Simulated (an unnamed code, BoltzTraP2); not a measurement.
## NaTlCl2 (invented, alpha-NaFeO2 type): band edges, effective masses and transport

How do electrons and holes move in NaTlCl2 (invented, alpha-NaFeO2 type)? Find the band edges, their curvature and the transport coefficients against doping.

Program: the unnamed code. Level of theory: DFT PBE, scalar-relativistic, plane waves, PAW. Results are calculated unless marked as measured.

This is a report of a sequence of runs, with most program output left out.

**1. Set-up**

Symmetry: R-3m, No. 166, trigonal system. Conventional cell: a = 4.342 Å, b = 4.342 Å, c = 21.270 Å, α = 90.00°, β = 90.00°, γ = 120.00°. Na has 6 Cl at 3.07 Å nearest. Nearest to Tl lie 6 Cl at 3.07 Å. Nearest to Cl lie 3 Na at 3.07 Å and 3 Tl at 3.07 Å. Farther neighbours and most contacts between anions are not listed.

**2. A first look on a coarse mesh**

A cheap first run: it tells metal from semiconductor and sets the mesh and the occupations of what follows.

File input.yaml:

```yaml
crystal:
  lattice:
    - [2.170818, 1.253322, 7.089861]
    - [-2.170818, 1.253322, 7.089861]
    - [0.0, -2.506645, 7.089861]
  atoms:
    - { symbol: Na, position: [1.0, 0.0, 0.0] }
    - { symbol: Tl, position: [0.5, 0.5, 0.5] }
    - { symbol: Cl, position: [0.25, 0.25, 0.25] }
    - { symbol: Cl, position: [0.75, 0.75, 0.75] }
kpoints:
  mp_grid: { grid: [6, 6, 6] }
hamiltonian:
  xc: pbe
scf:
  occupations: { method: gaussian, width: 0.1 }
output:
  forces: true
  stress: true
  eigenvalues: true
```

The run is started by

```sh
$ dft run input.yaml --threads 2 --pin off --max-ram 5120MiB --backend cpu --events-out ev --progress --plain --runs-dir out
```

The job ended after 2 s (2 threads of Intel Xeon Platinum 8259CL at 2.50GHz (Skylake/Cascade Lake), shared host; peak memory 0.45 GiB; 3.7 s of CPU time).

This step gave:

```
free energy                         : -15094.9500 eV
pressure                            : 1.154 GPa
energy per atom                     : -3773.7375 eV
volume per atom                     : 28.93 Å³
VBM k                               : 0, 0.1667, -0.3333
CBM k                               : -0.5, -0.5, -0.5
gap on the ground-state mesh        : 3.197 eV
direct gap on the ground-state mesh : 3.262 eV
```

Force by atom:

| atom | x (eV/Å) | y (eV/Å) | z (eV/Å) | size |
| --- | --- | --- | --- | --- |
| Na1 | 0.000 | 0.000 | 0.000 | 0.000 |
| Tl2 | 0.000 | 0.000 | 0.000 | 0.000 |
| Cl3 | 0.000 | 0.000 | 0.846 | 0.846 |
| Cl4 | 0.000 | 0.000 | -0.846 | 0.846 |

The cell starts compressed (1.2 GPa), and the mesh shows a gap of 3.20 eV.

**3. Rough relaxation**

The start is far from rest, so a rough relaxation on the coarse mesh comes first.

input.yaml, as its differences from that of step 2:

```diff
@@ -20 +20,6 @@
   eigenvalues: true
+relax:
+  adjacent_minimum: "off"
+  f_tol: 0.05
+  max_steps: 80
+  cell: { stress_tol: 0.5 }
```

Elapsed: 8.3 s, on 2 threads; peak memory 0.48 GiB; 16 s of CPU time.

Step by step:

| step | energy less that of the first step (eV) | largest force component (eV/Å) | pressure (GPa) | volume (Å³) |
| --- | --- | --- | --- | --- |
| 1 | 0.0000 | 0.8462 | 1.15 | 115.74 |
| 2 | -0.2026 | 0.1776 | -0.42 | 118.63 |
| 3 | -0.2225 | 0.0085 | -0.30 | 116.45 |
| 4* | -0.2226 | 0.0085 | -0.30 | 116.45 |

Relaxation steps marked * repeat the geometry before them on a plane-wave basis chosen anew for their cell, so energy and pressure can jump there.

The run keeps the 12 symmetry operations that it works with, so distortions that break them were not tested.

| conventional cell, symmetrised | before | after | change |
| --- | --- | --- | --- |
| a (Å) | 4.342 | 4.328 | -0.3 % |
| b (Å) | 4.342 | 4.328 | -0.3 % |
| c (Å) | 21.270 | 21.538 | +1.3 % |
| volume (Å³/atom) | 28.93 | 29.11 | +0.6 % |

The atoms that moved most (Å, as changes of fractional coordinates times the final cell):

| atom | dx | dy | dz | length |
| --- | --- | --- | --- | --- |
| Cl3 | 0.000 | 0.000 | 0.264 | 0.264 |
| Cl4 | 0.000 | 0.000 | -0.264 | 0.264 |

Final coordinates:

```cif
data_structure
_symmetry_space_group_name_H-M 'P 1'
_symmetry_Int_Tables_number 1
_cell_length_a 7.6018
_cell_length_b 7.6018
_cell_length_c 7.6018
_cell_angle_alpha 33.075
_cell_angle_beta 33.075
_cell_angle_gamma 33.075
_cell_volume 116.45
loop_
_atom_site_label
_atom_site_type_symbol
_atom_site_fract_x
_atom_site_fract_y
_atom_site_fract_z
_atom_site_occupancy
Na1 Na 0.00000 0.00000 0.00000 1
Tl2 Tl 0.50000 0.50000 0.50000 1
Cl3 Cl 0.26225 0.26225 0.26225 1
Cl4 Cl 0.73775 0.73775 0.73775 1
```

Numbers from this step:

```
free energy                         : -15095.1726 eV
pressure                            : -0.2971 GPa
energy per atom                     : -3773.7932 eV
volume per atom                     : 29.11 Å³
VBM k                               : -0.5, -0.5, -0.5
CBM k                               : 0, -0.5, -0.5
gap on the ground-state mesh        : 3.328 eV
direct gap on the ground-state mesh : 3.444 eV
```

The relaxation ends with a largest force component of 0.0085 eV/Å and a pressure of -0.30 GPa.

**4. Relaxation**

Gaps and masses hang on the geometry, which is therefore relaxed at this level first.

File input.yaml:

```yaml
crystal:
  lattice:
    - [2.1638212723, 1.2492826253, 7.179466579]
    - [-2.1638212723, 1.2492826253, 7.179466579]
    - [0.0, -2.4985657569, 7.1794664909]
  atoms:
    - { symbol: Na, position: [1.0, 0.0, 0.0] }
    - { symbol: Tl, position: [0.5, 0.5, 0.5] }
    - { symbol: Cl, position: [0.2622461056, 0.2622461056, 0.2622461056] }
    - { symbol: Cl, position: [0.7377538944, 0.7377538944, 0.7377538944] }
kpoints:
  mp_grid: { grid: [6, 6, 6] }
hamiltonian:
  xc: pbe
scf:
  occupations: { method: gaussian, width: 0.02 }
output:
  forces: true
  stress: true
  eigenvalues: true
  write_density: true
  write_potential: true
  elf: true
  volumetric_format: npy
relax:
  adjacent_minimum: "off"
  f_tol: 0.005
  max_steps: 80
  cell: { stress_tol: 0.05 }
```

The job ended after 14 s (2 threads; peak memory 0.5 GiB).

The steps of the relaxation:

| step | energy less that of the first step (eV) | largest force component (eV/Å) | pressure (GPa) | volume (Å³) |
| --- | --- | --- | --- | --- |
| 1 | 0.0000 | 0.0085 | -0.30 | 116.45 |
| 2 | -0.0026 | 0.0121 | -0.14 | 115.48 |
| 3 | -0.0039 | 0.0201 | 0.08 | 113.94 |
| 4 | -0.0042 | 0.0094 | 0.03 | 114.30 |
| 5 | -0.0042 | 0.0021 | 0.01 | 114.39 |
| 6* | -0.0040 | 0.0022 | 0.01 | 114.39 |

Relaxation steps marked * repeat the geometry before them on a plane-wave basis chosen anew for their cell, so energy and pressure can jump there.

Forces are held to the 12 operations that the run works with; a distortion that breaks them can't arise in this run.

| conventional cell, symmetrised | before | after | change |
| --- | --- | --- | --- |
| a (Å) | 4.328 | 4.266 | -1.4 % |
| b (Å) | 4.328 | 4.266 | -1.4 % |
| c (Å) | 21.538 | 21.774 | +1.1 % |
| volume (Å³/atom) | 29.11 | 28.60 | -1.8 % |

The relaxed structure:

```cif
data_structure
_symmetry_space_group_name_H-M 'P 1'
_symmetry_Int_Tables_number 1
_cell_length_a 7.6646
_cell_length_b 7.6646
_cell_length_c 7.6646
_cell_angle_alpha 32.316
_cell_angle_beta 32.316
_cell_angle_gamma 32.316
_cell_volume 114.39
loop_
_atom_site_label
_atom_site_type_symbol
_atom_site_fract_x
_atom_site_fract_y
_atom_site_fract_z
_atom_site_occupancy
Na1 Na 0.00000 0.00000 0.00000 1
Tl2 Tl 0.50000 0.50000 0.50000 1
Cl3 Cl 0.26222 0.26222 0.26222 1
Cl4 Cl 0.73778 0.73778 0.73778 1
```

This step gave:

| Property | Result |
| --- | --- |
| free energy | -15095.1766 eV |
| pressure | 0.01055 GPa |
| energy per atom | -3773.7942 eV |
| volume per atom | 28.60 Å³ |
| gap on the ground-state mesh | 3.245 eV |
| direct gap on the ground-state mesh | 3.495 eV |

Electrostatic potential energy in the ac plane of the conventional cell at fractional y = 0.333, with atoms of Na and Tl and Cl within 0.2 Å of it. With pseudopotentials it is smooth inside the atoms' cores, unlike the true potential.

Ten even steps from '0' (-41 eV) to '9' (8 eV), each cell a mean:
```
99999999999999
99999999999999
99999998878899
99999862000158
99999873111368
99999999989999
99999999999999
99999999999999
99999999877899
99999983000279
99999998655799
98889999999999
99899999999999
99999999999999
99999999999999
99999986312589
99999997434689
99999999999999
99999999999999
98889999999999
99889999999999
99999997434689
99999984100379
99999999989999
```
Columns run along a (4.3 Å; values clipped at the 3rd and 97th percentile), rows up along c (21.8 Å), edges of the conventional cell, whose origin can differ from the input's. Atoms in or near the plane, at fractional coordinates: Na at (0.67, 0.33), Tl at (0.67, 0.83), Cl at (0.67, 0.60), Cl at (0.67, 0.07).

Valence density in the ac plane of the conventional cell at fractional y = 0.333, with atoms of Na and Tl and Cl within 0.2 Å of it. It is the smooth field of the valence electrons, not physical close to the nuclei.

Values in units of 1e0 e/Å³, 24 rows by 14 columns, each cell a mean:
```
0.1 0.1 0.1 0.1 0.1 0.0 0.0 0.0 0.0 0.0 0.0 0.0 0.0 0.0
0.1 0.2 0.2 0.2 0.1 0.1 0.0 0.0 0.0 0.0 0.0 0.0 0.0 0.1
0.1 0.1 0.1 0.1 0.1 0.1 0.1 0.2 0.3 0.4 0.3 0.2 0.1 0.1
0.1 0.0 0.0 0.0 0.1 0.2 0.6 1.8 3.8 5.2 4.2 2.2 0.8 0.3
0.1 0.0 0.0 0.0 0.1 0.2 0.5 1.4 2.9 3.9 3.2 1.7 0.7 0.2
0.1 0.1 0.1 0.1 0.1 0.1 0.1 0.1 0.2 0.2 0.2 0.1 0.1 0.1
0.1 0.2 0.2 0.2 0.1 0.1 0.0 0.0 0.0 0.0 0.0 0.0 0.0 0.1
0.0 0.1 0.1 0.1 0.0 0.0 0.0 0.0 0.0 0.0 0.0 0.0 0.0 0.0
0.0 0.0 0.0 0.0 0.0 0.1 0.2 0.3 0.6 0.7 0.6 0.4 0.2 0.1
0.1 0.0 0.0 0.0 0.1 0.2 0.6 1.4 1.5 0.9 1.3 1.5 0.7 0.3
0.1 0.1 0.0 0.1 0.1 0.1 0.3 0.6 0.9 1.0 1.0 0.7 0.3 0.1
0.1 0.2 0.2 0.2 0.1 0.1 0.1 0.1 0.1 0.1 0.1 0.1 0.1 0.1
0.1 0.2 0.2 0.2 0.1 0.1 0.0 0.0 0.0 0.0 0.0 0.0 0.0 0.1
0.1 0.1 0.2 0.1 0.1 0.1 0.0 0.0 0.0 0.0 0.0 0.0 0.0 0.1
0.1 0.2 0.2 0.2 0.1 0.1 0.0 0.0 0.0 0.1 0.0 0.0 0.0 0.1
0.0 0.1 0.1 0.1 0.0 0.0 0.1 0.9 5.5 9.5 6.5 1.6 0.1 0.0
0.1 0.1 0.1 0.1 0.1 0.0 0.1 0.6 3.4 6.1 4.1 1.0 0.1 0.0
0.1 0.2 0.2 0.2 0.1 0.1 0.0 0.0 0.0 0.0 0.0 0.0 0.0 0.1
0.1 0.1 0.1 0.1 0.1 0.1 0.0 0.0 0.0 0.0 0.0 0.0 0.0 0.1
0.1 0.2 0.2 0.2 0.1 0.1 0.0 0.0 0.0 0.0 0.0 0.0 0.0 0.1
0.1 0.1 0.2 0.2 0.1 0.1 0.1 0.1 0.1 0.1 0.1 0.1 0.1 0.1
0.1 0.0 0.0 0.0 0.1 0.1 0.4 0.8 1.2 1.2 1.2 0.9 0.4 0.2
0.1 0.0 0.0 0.0 0.1 0.2 0.5 1.3 1.4 1.0 1.3 1.4 0.7 0.2
0.0 0.0 0.0 0.0 0.0 0.1 0.1 0.2 0.3 0.4 0.4 0.2 0.1 0.1
```
Columns run along a (4.3 Å), rows up along c (21.8 Å), edges of the conventional cell, whose origin can differ from the input's. Atoms in or near the plane, at fractional coordinates: Na at (0.67, 0.33), Tl at (0.67, 0.83), Cl at (0.67, 0.60), Cl at (0.67, 0.07).

ELF in the ac plane of the conventional cell at fractional y = 0.333, with atoms of Na and Tl and Cl within 0.2 Å of it. It is the smooth field of the valence electrons, not physical close to the nuclei.

Ten even steps from '0' (0.01) to '9' (0.85), each cell a mean:
```
12222100000001
67886410000013
24442112333211
10001344212343
10001244322443
35653111222111
67876410000013
11111000111000
10001368888864
41003799867998
11101368999874
23332111222111
22222100000001
33433210000001
67776410000013
12221014555410
23332003454310
67776410000014
22322100000001
22332110000001
23332112343211
20001479989985
41003799878998
00000246787652
```
Columns run along a (4.3 Å), rows up along c (21.8 Å), edges of the conventional cell, whose origin can differ from the input's. Atoms in or near the plane, at fractional coordinates: Na at (0.67, 0.33), Tl at (0.67, 0.83), Cl at (0.67, 0.60), Cl at (0.67, 0.07).

**5. Tight relaxation**

The runs that follow take small differences, which need a base closer to rest than an ordinary relaxation gives.

input.yaml, the sections that differ from step 4:

```yaml
crystal:
  lattice:
    - [2.1330000256, 1.2314879683, 7.258136193]
    - [-2.1330000256, 1.2314879683, 7.258136193]
    - [0.0, -2.4629764485, 7.2581361061]
  atoms:
    - { symbol: Na, position: [1.0, 0.0, 0.0] }
    - { symbol: Tl, position: [0.5, 0.5, 0.5] }
    - { symbol: Cl, position: [0.2622220431, 0.2622220431, 0.2622220431] }
    - { symbol: Cl, position: [0.7377779569, 0.7377779569, 0.7377779569] }
scf:
  occupations: { method: fixed }
relax:
  adjacent_minimum: "off"
  f_tol: 0.001
  max_steps: 60
  cell: { stress_tol: 0.01 }
# kpoints, hamiltonian, output: as in step 4
```

Elapsed: 7.2 s, on 2 threads; peak memory 0.48 GiB; 14 s of CPU time.

Little changed from the start: no atom moved by 0.005 Å and no cell edge by 0.1 %.

Numbers from this step:

| Property | Result |
| --- | --- |
| pressure | 0.002339 GPa |
| volume per atom | 28.61 Å³ |
| gap on the ground-state mesh | 3.244 eV |
| direct gap on the ground-state mesh | 3.496 eV |

Valence density in the ac plane of the conventional cell at fractional y = 0.000, with atoms of Na and Tl and Cl within 0.2 Å of it. It is the smooth field of the valence electrons, not physical close to the nuclei.

Ten steps, logarithmic in the rise over the least value, from '0' (0.01 × 1e0 e/Å³) to '9' (9.79 × 1e0 e/Å³), each cell a mean:
```
97310011000158
00001122210000
00000111110000
00001122210000
11111112111111
55431000012355
56532000012455
33210000001123
00000011100000
00001122210000
32211111111123
87642000012578
87531000012467
21111111111112
00001122210000
00000000000000
44311000001234
46542000013465
54421000011345
10001122111000
00001122110000
00001111110000
00001122110000
98410000000269
```
Columns run along a (4.3 Å), rows up along c (21.8 Å), edges of the conventional cell, whose origin can differ from the input's. Atoms in or near the plane, at fractional coordinates: Na at (0.00, 0.00), Tl at (0.00, 0.50), Cl at (0.00, 0.26), Cl at (0.00, 0.74).

Electrostatic potential energy in the ac plane of the conventional cell at fractional y = 0.000, with atoms of Na and Tl and Cl within 0.2 Å of it. With pseudopotentials it is smooth inside the atoms' cores, unlike the true potential.

Ten even steps from '_' (-41 eV) to '@' (8 eV), each cell a mean:
```
--==##@@@@@@@@@@@@@@@@%%**==
@@@@@@@@@@@@@@@@@@@@@@@@@@@@
@@@@@@@@@@@@@@@@@@@@@@@@@@@@
@@@@@@@@@@@@%%%%%%@@@@@@@@@@
@@@@@@@@@@@@%%%%@@@@@@@@@@@@
--==##@@@@@@@@@@@@@@@@%%**--
__..++%%@@@@@@@@@@@@@@##::__
%%@@@@@@@@@@@@@@@@@@@@@@@@@@
@@@@@@@@@@@@@@@@@@@@@@@@@@@@
@@@@@@@@@@@@@@@@@@@@@@@@@@@@
##%%@@@@@@@@@@@@@@@@@@@@%%%%
____::**%%@@@@@@@@@@%%++..__
....==##@@@@@@@@@@@@%%**::..
%%@@@@@@@@@@@@@@@@@@@@@@@@%%
@@@@@@@@@@@@@@@@@@@@@@@@@@@@
@@@@@@@@@@@@@@@@@@@@@@@@@@@@
##%%@@@@@@@@@@@@@@@@@@@@%%##
____==%%@@@@@@@@@@@@@@##::__
++**%%@@@@@@@@@@@@@@@@@@##++
@@@@@@@@@@@@%%%%%%@@@@@@@@@@
@@@@@@@@@@@@@@%%@@@@@@@@@@@@
@@@@@@@@@@@@@@@@@@@@@@@@@@@@
@@@@@@@@@@@@@@@@@@@@@@@@@@@@
::--##%%@@@@@@@@@@@@@@%%++::
```
Columns run along a (4.3 Å; values clipped at the 3rd and 97th percentile), rows up along c (21.8 Å), edges of the conventional cell, whose origin can differ from the input's. Atoms in or near the plane, at fractional coordinates: Na at (0.00, 0.00), Tl at (0.00, 0.50), Cl at (0.00, 0.26), Cl at (0.00, 0.74).

ELF in the ac plane of the conventional cell at fractional y = 0.000, with atoms of Na and Tl and Cl within 0.2 Å of it. It is the smooth field of the valence electrons, not physical close to the nuclei.

Ten even steps from '_' (0.01) to '@' (0.85), each cell a mean:
```
====::__..::------..__..====
______::==**######**--..____
________..::::--::::..______
______..::::----::::..______
==--::....::------::....::--
%%@@@@##==..______::++%%@@@@
**%%@@@@##--____..++%%@@@@##
%%##**==::________..--++####
________..::::::::....______
______..==##%%%%##**--..____
----::....::====--::....::--
..::====--..______::--==--..
::--====::..______..--==--::
::::....::==++**++--......::
______::==**######++--..____
....______..........____....
%%%%##++--________..==**%%%%
**%%@@@@##--____..++%%@@@@##
@@@@%%**--......__..==##%%@@
::::......--------::......::
________..::::::::::..______
______..::----==--::..______
______..==**######++--..____
==++--____..::::::..__::++++
```
Columns run along a (4.3 Å), rows up along c (21.8 Å), edges of the conventional cell, whose origin can differ from the input's. Atoms in or near the plane, at fractional coordinates: Na at (0.00, 0.00), Tl at (0.00, 0.50), Cl at (0.00, 0.26), Cl at (0.00, 0.74).

**6. Band mesh and path**

A mesh of 18×18×18 points at fixed density shows where the extrema lie and feeds the interpolation.

File input.yaml:

```yaml
crystal:
  lattice:
    - [2.1329928417, 1.2314838206, 7.2602617295]
    - [-2.1329928417, 1.2314838206, 7.2602617295]
    - [0.0, -2.4629681534, 7.2602616426]
  atoms:
    - { symbol: Na, position: [1.0, 0.0, 0.0] }
    - { symbol: Tl, position: [0.5, 0.5, 0.5] }
    - { symbol: Cl, position: [0.2622459268, 0.2622459268, 0.2622459268] }
    - { symbol: Cl, position: [0.7377540732, 0.7377540732, 0.7377540732] }
kpoints:
  mp_grid: { grid: [6, 6, 6] }
  band_path:
    path:
      - [[0.0, 0.0, 0.0], [0.5, 0.5, 0.5], [0.81415275, 0.18584725, 0.5]]
      - [[0.5, -0.18584725, 0.18584725], [0.5, 0.0, 0.0], [0.0, 0.0, 0.0], [0.34292362, -0.34292362, 0.0]]
      - [[0.65707638, 0.0, 0.34292362], [0.5, 0.0, 0.5], [0.0, 0.0, 0.0]]
    npoints: 8
hamiltonian:
  xc: pbe
scf:
  occupations: { method: gaussian, width: 0.01 }
  n_extra_bands: 10
output:
  eigenvalues: true
  boltztrap: { nscf_kmesh: [18, 18, 18] }
checkpoint:
  read: start.run
  write: ck
  compress: false
  write_wavefunctions: false
  write_every: 100000
```

Run time: 28 s. Hardware: 2 threads; peak memory 1 GiB; 55 s of CPU time.

This step gave:

```
free energy : -15095.1767 eV
```

Electronic bands along the path, in eV, zero at the Fermi level of the run; v1 is the highest filled band, c1 the lowest empty one:

| point | v4 | v3 | v2 | v1 | c1 | c2 | c3 | c4 |
| --- | --- | --- | --- | --- | --- | --- | --- | --- |
| Γ | -2.80 | -2.72 | -2.72 | -2.63 | 2.55 | 4.51 | 4.94 | 4.94 |
| halfway | -2.85 | -2.67 | -2.67 | -2.00 | 2.20 | 4.96 | 4.98 | 4.98 |
| T | -2.88 | -2.64 | -2.64 | -1.62 | 1.87 | 5.03 | 5.03 | 5.50 |
| halfway | -3.08 | -3.01 | -2.83 | -2.01 | 3.03 | 3.24 | 4.07 | 5.77 |
| H2 | -3.55 | -3.07 | -3.06 | -2.16 | 2.50 | 2.60 | 4.21 | 6.10 |
| jump to H0 | -3.55 | -3.07 | -3.06 | -2.16 | 2.50 | 2.60 | 4.21 | 6.10 |
| halfway | -3.44 | -3.20 | -3.06 | -1.98 | 2.22 | 3.40 | 3.94 | 6.12 |
| L | -3.42 | -3.01 | -3.00 | -2.05 | 2.08 | 3.59 | 4.36 | 5.51 |
| halfway | -2.92 | -2.85 | -2.84 | -1.94 | 2.85 | 3.32 | 4.66 | 5.37 |
| Γ | -2.80 | -2.72 | -2.72 | -2.63 | 2.55 | 4.51 | 4.94 | 4.94 |
| halfway | -3.15 | -3.00 | -2.71 | -1.89 | 2.57 | 3.58 | 4.20 | 5.64 |
| S0 | -3.42 | -3.18 | -3.01 | -2.13 | 2.53 | 2.57 | 4.22 | 6.11 |
| jump to S2 | -3.42 | -3.18 | -3.01 | -2.13 | 2.53 | 2.57 | 4.22 | 6.11 |
| halfway | -3.26 | -2.98 | -2.88 | -2.39 | 1.90 | 3.44 | 4.10 | 5.75 |
| F | -3.22 | -2.82 | -2.77 | -2.59 | 1.62 | 3.98 | 4.22 | 5.30 |
| halfway | -3.02 | -2.77 | -2.74 | -1.96 | 2.57 | 3.39 | 4.64 | 5.75 |
| Γ | -2.80 | -2.72 | -2.72 | -2.63 | 2.55 | 4.51 | 4.94 | 4.94 |

On this path the gap is indirect, 3.24 eV, with the valence top at T and the conduction bottom at F. The least direct gap is 3.50 eV.

**7. Search between mesh points**

An extremum need not lie on a mesh point. Small steps around each candidate give slope and curvature, and a Newton step moves towards the true extremum.

input.yaml, the sections that differ from step 6:

```yaml
kpoints:
  mp_grid: { grid: [6, 6, 6] }
output:
  eigenvalues: true
  eigenstates:
    kpoints:
      - [0.0, 0.166666667, -0.222222222]
      - [0.016266578, 0.150400089, -0.222222222]
      - [0.009391512, 0.176058179, -0.24100525]
      - [0.055368031, 0.222034698, -0.166854192]
      - [0.018143009, 0.161805261, -0.235503828]
      - [0.004861406, 0.148523657, -0.208940616]
      - [0.050653318, 0.194315569, -0.183071112]
      - [-0.027648903, 0.116013349, -0.261373332]
      - [0.045791912, 0.212458579, -0.196352719]
      - [-0.032510309, 0.134156358, -0.274654938]
      - [-0.016266578, 0.182933245, -0.222222222]
      - [-0.009391512, 0.157275155, -0.203439194]
      - [-0.055368031, 0.111298636, -0.277590253]
      - [-0.018143009, 0.171528073, -0.208940616]
      - [-0.004861406, 0.184809676, -0.235503828]
      - [-0.050653318, 0.139017764, -0.261373332]
      - [0.027648903, 0.217319985, -0.183071112]
      - [-0.045791912, 0.120874755, -0.248091726]
      - [0.032510309, 0.199176975, -0.169789506]
# crystal, hamiltonian, scf, checkpoint: as in step 6
```

The job ended after 3.1 s (2 threads; peak memory 0.45 GiB).

(Continued in part 2 of 2.)

[Launcher and loader lines and one remark on files are left out of these logs.]

[Logs are printed without paths, hosts, clocks, repeated set-up lines and the standing remarks that a program may print on its own settings, such as how far it seeks lower states.]

[Hosts, paths, dates, database ids (printed as entryN), source tags and the programs' standing remarks are cut or masked in the printed files.]
